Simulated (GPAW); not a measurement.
# Alpha-Ga2S3 ferroelectric layer monolayer in an electric field, part 2 of 3

Aim: the dipole that a field along the normal induces in alpha-Ga2S3 ferroelectric layer monolayer.

GPAW 26.7.0; GPAW, PAW setups; layer in a repeated cell with vacuum, relaxation of atoms and in-plane cell (the session's first sound run).

So far, upper work function (eV): step 3 (plane waves, PBE) 6.03.

## 5. In a field

run.py

```python
import json
import numpy as np
from ase import Atoms
from gpaw import GPAW, PW
from gpaw.external import ConstantElectricField

slab = Atoms(
    ['S', 'Ga', 'S', 'Ga', 'S'],
    positions=[
        [0.00000, -0.00000, 7.00000],
        [-0.00000, 2.10989, 8.06498],
        [-0.00000, 2.10989, 10.30453],
        [1.82722, 1.05494, 11.83906],
        [-0.00000, 0.00000, 12.98972]],
    cell=[[3.65444, -0.0, 0.0], [-1.82722, 3.16484, 0.0], [0.0, 0.0, 19.9897]],
    pbc=[True, True, False])

slab.calc = GPAW(mode=PW(400), xc='PBE', kpts={'size': (9, 9, 1), 'gamma': True},
                 occupations={'name': 'fermi-dirac', 'width': 0.05}, nbands='200%',
                 convergence={'density': 1e-05}, maxiter=200,
                 poissonsolver={'dipolelayer': 'xy'},
                 external=ConstantElectricField(-0.1, [0, 0, 1]),
                 symmetry={'tolerance': 1e-3}, txt='slab.txt')
result = {}
energy = slab.get_potential_energy()
fermi = slab.calc.get_fermi_level()
v = slab.calc.get_electrostatic_potential().mean((0, 1)) - fermi
n = slab.calc.get_pseudo_density().mean((0, 1))
L = slab.cell[2, 2]
z = np.arange(len(v)) * L / len(v)
low, high = slab.positions[:, 2].min(), slab.positions[:, 2].max()
below, above = np.interp([low - 4.8, high + 4.8], z, v)
slopes = [np.interp(x, z, np.gradient(v, z)) for x in (low - 4.8, high + 4.8)]
eps = np.array([[slab.calc.get_eigenvalues(k, s) for k in range(len(slab.calc.get_ibz_k_points()))]
                for s in range(slab.calc.get_number_of_spins())]) - fermi
top, bottom = eps[eps < 0].max(), eps[eps > 0].min()
dipole = slab.get_dipole_moment()[2]
print(f'energy {energy:.4f} eV, Fermi level {fermi:.4f} eV, dipole {dipole:.5f} e A')
print(f'potential 4.8 A off the faces, from the Fermi level: lower {below:.4f} eV, upper {above:.4f} eV')
print(f'slope of the potential there: lower {slopes[0]:.5f}, upper {slopes[1]:.5f} eV/A')
print(f'nearest levels on the mesh: {top:.4f} and {bottom:.4f} eV')
print('magnetic moment', round(slab.get_magnetic_moment(), 3))
result.update(energy=energy, fermi=fermi, dipole=dipole, below=below, above=above, slopes=slopes, edges=[top, bottom],
              z=z.tolist(), v=v.tolist(), n=n.tolist(), positions=slab.positions.tolist(),
              forces=slab.get_forces(apply_constraint=False).tolist(), moments=slab.get_magnetic_moments().tolist())
json.dump(result, open('result.json', 'w'))
```

Run with:

```sh
$ OMP_NUM_THREADS=1 OPENBLAS_NUM_THREADS=1 python run.py
```

The job ended after 50 s (1 thread of AMD EPYC 7B13 (Zen 3), shared host; peak memory 0.29 GiB).

This step gave:

- dipole along the normal: -0.1420 e·Å
- levels nearest the Fermi level on the mesh: -0.8796, 0.7585 eV from the Fermi level
- potential below the slab, the applied field's own ramp left out: 4.181 eV from the Fermi level
- potential above the slab, the applied field's own ramp left out: 6.403 eV from the Fermi level

The electrostatic potential energy of an electron (without an applied field's), less the Fermi level, planar mean by z:

```
z (Å)  electrostatic potential energy of an electron (without an applied field's), less the Fermi level, planar mean (eV)
  0.0                                                                                                                5.29
  0.5                                                                                                                4.18
  1.0                                                                                                                4.18
  1.5                                                                                                                4.18
  2.0                                                                                                                4.18
  2.5                                                                                                                4.18
  3.0                                                                                                                4.18
  3.5                                                                                                                4.18
  4.0                                                                                                                4.18
  4.5                                                                                                                4.16
  5.0                                                                                                                4.10
  5.5                                                                                                                3.80
  6.0                                                                                                                2.36
  6.5                                                                                                               -3.92
  7.0                                                                                                               -15.8
  7.5                                                                                                               -10.0
  8.0                                                                                                               -11.4
  8.5                                                                                                               -5.57
  9.0                                                                                                               0.744
  9.5                                                                                                                1.22
 10.0                                                                                                               -7.03
 10.5                                                                                                               -10.3
 11.0                                                                                                               -2.46
 11.5                                                                                                               -6.43
 12.0                                                                                                               -9.18
 12.5                                                                                                               -7.09
 13.0                                                                                                               -13.4
 13.5                                                                                                               -1.48
 14.0                                                                                                                4.61
 14.5                                                                                                                6.02
 15.0                                                                                                                6.32
 15.5                                                                                                                6.39
 16.0                                                                                                                6.40
 16.5                                                                                                                6.40
 17.0                                                                                                                6.40
 17.5                                                                                                                6.40
 18.0                                                                                                                6.40
 18.5                                                                                                                6.40
 19.0                                                                                                                6.40
 19.5                                                                                                                6.40
```

The dipole is now -0.142 e Å, against -0.094 in the run without a field.

## 6. Field on

run.py, as its differences from that of step 5:

```diff
@@ -21,3 +21,3 @@
                  poissonsolver={'dipolelayer': 'xy'},
-                 external=ConstantElectricField(-0.1, [0, 0, 1]),
+                 external=ConstantElectricField(-0.05, [0, 0, 1]),
                  symmetry={'tolerance': 1e-3}, txt='slab.txt')
```

The job ended after 49 s (1 thread; peak memory 0.29 GiB).

## 7. Field on

run.py, as its differences from that of step 6:

```diff
@@ -21,3 +21,3 @@
                  poissonsolver={'dipolelayer': 'xy'},
-                 external=ConstantElectricField(-0.05, [0, 0, 1]),
+                 external=ConstantElectricField(0.05, [0, 0, 1]),
                  symmetry={'tolerance': 1e-3}, txt='slab.txt')
```

Wall time 50 s (1 thread); peak memory 0.29 GiB.

The electrostatic potential energy of an electron (without an applied field's), less the Fermi level, planar mean oscillates, so the rows of the table below give means over windows of 1.67 Å about each position, cut where the curve ends. Its maxima inside the range that stand out by 2 % of the span (Å: eV): 7.6: -9.41, 9.3: 1.94, 11.0: -2.47, 12.4: -6.94. Its minima: 7.1: -15.5, 8.0: -11.2, 10.3: -12.9, 11.9: -10.00, 13.0: -13.8.

The electrostatic potential energy of an electron (without an applied field's), less the Fermi level, planar mean by z; means over each step:

z (Å), electrostatic potential energy of an electron (without an applied field's), less the Fermi level, planar mean (eV) and a bar from the least value:
```
     0.83        4.8 ############################
     2.50        4.7 ############################
     4.17        4.7 ############################
     5.84        2.0 #######################
     7.51      -11.4 
     9.18       -1.3 #################
    10.86       -6.9 ########
    12.52       -9.6 ###
    14.20        3.5 ##########################
    15.86        5.8 ##############################
    17.54        5.8 ##############################
    19.20        5.8 ##############################
```

## 8. Field on

run.py, as its differences from that of step 7:

```diff
@@ -21,3 +21,3 @@
                  poissonsolver={'dipolelayer': 'xy'},
-                 external=ConstantElectricField(0.05, [0, 0, 1]),
+                 external=ConstantElectricField(0.1, [0, 0, 1]),
                  symmetry={'tolerance': 1e-3}, txt='slab.txt')
```

It took 50 s on 1 thread; peak memory 0.29 GiB.

Electrostatic potential energy of an electron (without an applied field's), less the Fermi level, planar mean against z:

```
z (Å)  electrostatic potential energy of an electron (without an applied field's), less the Fermi level, planar mean (eV)
  0.0                                                                                                                5.30
  0.5                                                                                                                4.94
  1.0                                                                                                                4.94
  1.5                                                                                                                4.94
  2.0                                                                                                                4.94
  2.5                                                                                                                4.94
  3.0                                                                                                                4.94
  3.5                                                                                                                4.94
  4.0                                                                                                                4.93
  4.5                                                                                                                4.92
  5.0                                                                                                                4.85
  5.5                                                                                                                4.54
  6.0                                                                                                                3.06
  6.5                                                                                                               -3.28
  7.0                                                                                                               -15.3
  7.5                                                                                                               -9.55
  8.0                                                                                                               -11.1
  8.5                                                                                                               -5.29
  9.0                                                                                                               0.944
  9.5                                                                                                                1.33
 10.0                                                                                                               -7.01
 10.5                                                                                                               -10.4
 11.0                                                                                                               -2.64
 11.5                                                                                                               -6.70
 12.0                                                                                                               -9.53
 12.5                                                                                                               -7.54
 13.0                                                                                                               -14.0
 13.5                                                                                                               -2.11
 14.0                                                                                                                3.91
 14.5                                                                                                                5.30
 15.0                                                                                                                5.58
 15.5                                                                                                                5.64
 16.0                                                                                                                5.65
 16.5                                                                                                                5.66
 17.0                                                                                                                5.66
 17.5                                                                                                                5.66
 18.0                                                                                                                5.66
 18.5                                                                                                                5.66
 19.0                                                                                                                5.66
 19.5                                                                                                                5.66
```

The dipole is now -0.0459 e Å, against -0.094 in the run without a field.

## 9. In a field

run.py, as its differences from that of step 8:

```diff
@@ -21,3 +21,3 @@
                  poissonsolver={'dipolelayer': 'xy'},
-                 external=ConstantElectricField(0.1, [0, 0, 1]),
+                 external=ConstantElectricField(0.2, [0, 0, 1]),
                  symmetry={'tolerance': 1e-3}, txt='slab.txt')
```

Elapsed: 50 s, on 1 thread; peak memory 0.29 GiB.

Table of electrostatic potential energy of an electron (without an applied field's), less the Fermi level, planar mean by z:

```
z (Å)  electrostatic potential energy of an electron (without an applied field's), less the Fermi level, planar mean (eV)
  0.0                                                                                                                5.30
  0.5                                                                                                                5.32
  1.0                                                                                                                5.32
  1.5                                                                                                                5.32
  2.0                                                                                                                5.32
  2.5                                                                                                                5.32
  3.0                                                                                                                5.32
  3.5                                                                                                                5.32
  4.0                                                                                                                5.31
  4.5                                                                                                                5.30
  5.0                                                                                                                5.23
  5.5                                                                                                                4.91
  6.0                                                                                                                3.41
  6.5                                                                                                               -2.96
  7.0                                                                                                               -15.0
  7.5                                                                                                               -9.32
  8.0                                                                                                               -10.9
  8.5                                                                                                               -5.15
  9.0                                                                                                                1.04
  9.5                                                                                                                1.38
 10.0                                                                                                               -7.00
 10.5                                                                                                               -10.4
 11.0                                                                                                               -2.73
 11.5                                                                                                               -6.83
 12.0                                                                                                               -9.71
 12.5                                                                                                               -7.77
 13.0                                                                                                               -14.2
 13.5                                                                                                               -2.42
 14.0                                                                                                                3.57
 14.5                                                                                                                4.93
 15.0                                                                                                                5.21
 15.5                                                                                                                5.27
 16.0                                                                                                                5.28
 16.5                                                                                                                5.28
 17.0                                                                                                                5.28
 17.5                                                                                                                5.28
 18.0                                                                                                                5.28
 18.5                                                                                                                5.28
 19.0                                                                                                                5.28
 19.5                                                                                                                5.28
```

The dipole is now 0.00222 e Å, against -0.094 in the run without a field.

(Part 2 of 3 ends here.)

[Logs are printed without paths, hosts, clocks, repeated set-up lines and the standing remarks that a program may print on its own settings, such as how far it seeks lower states.]

[Hosts, paths, dates, database ids (printed as entryN), source tags and the programs' standing remarks are cut or masked in the printed files.]
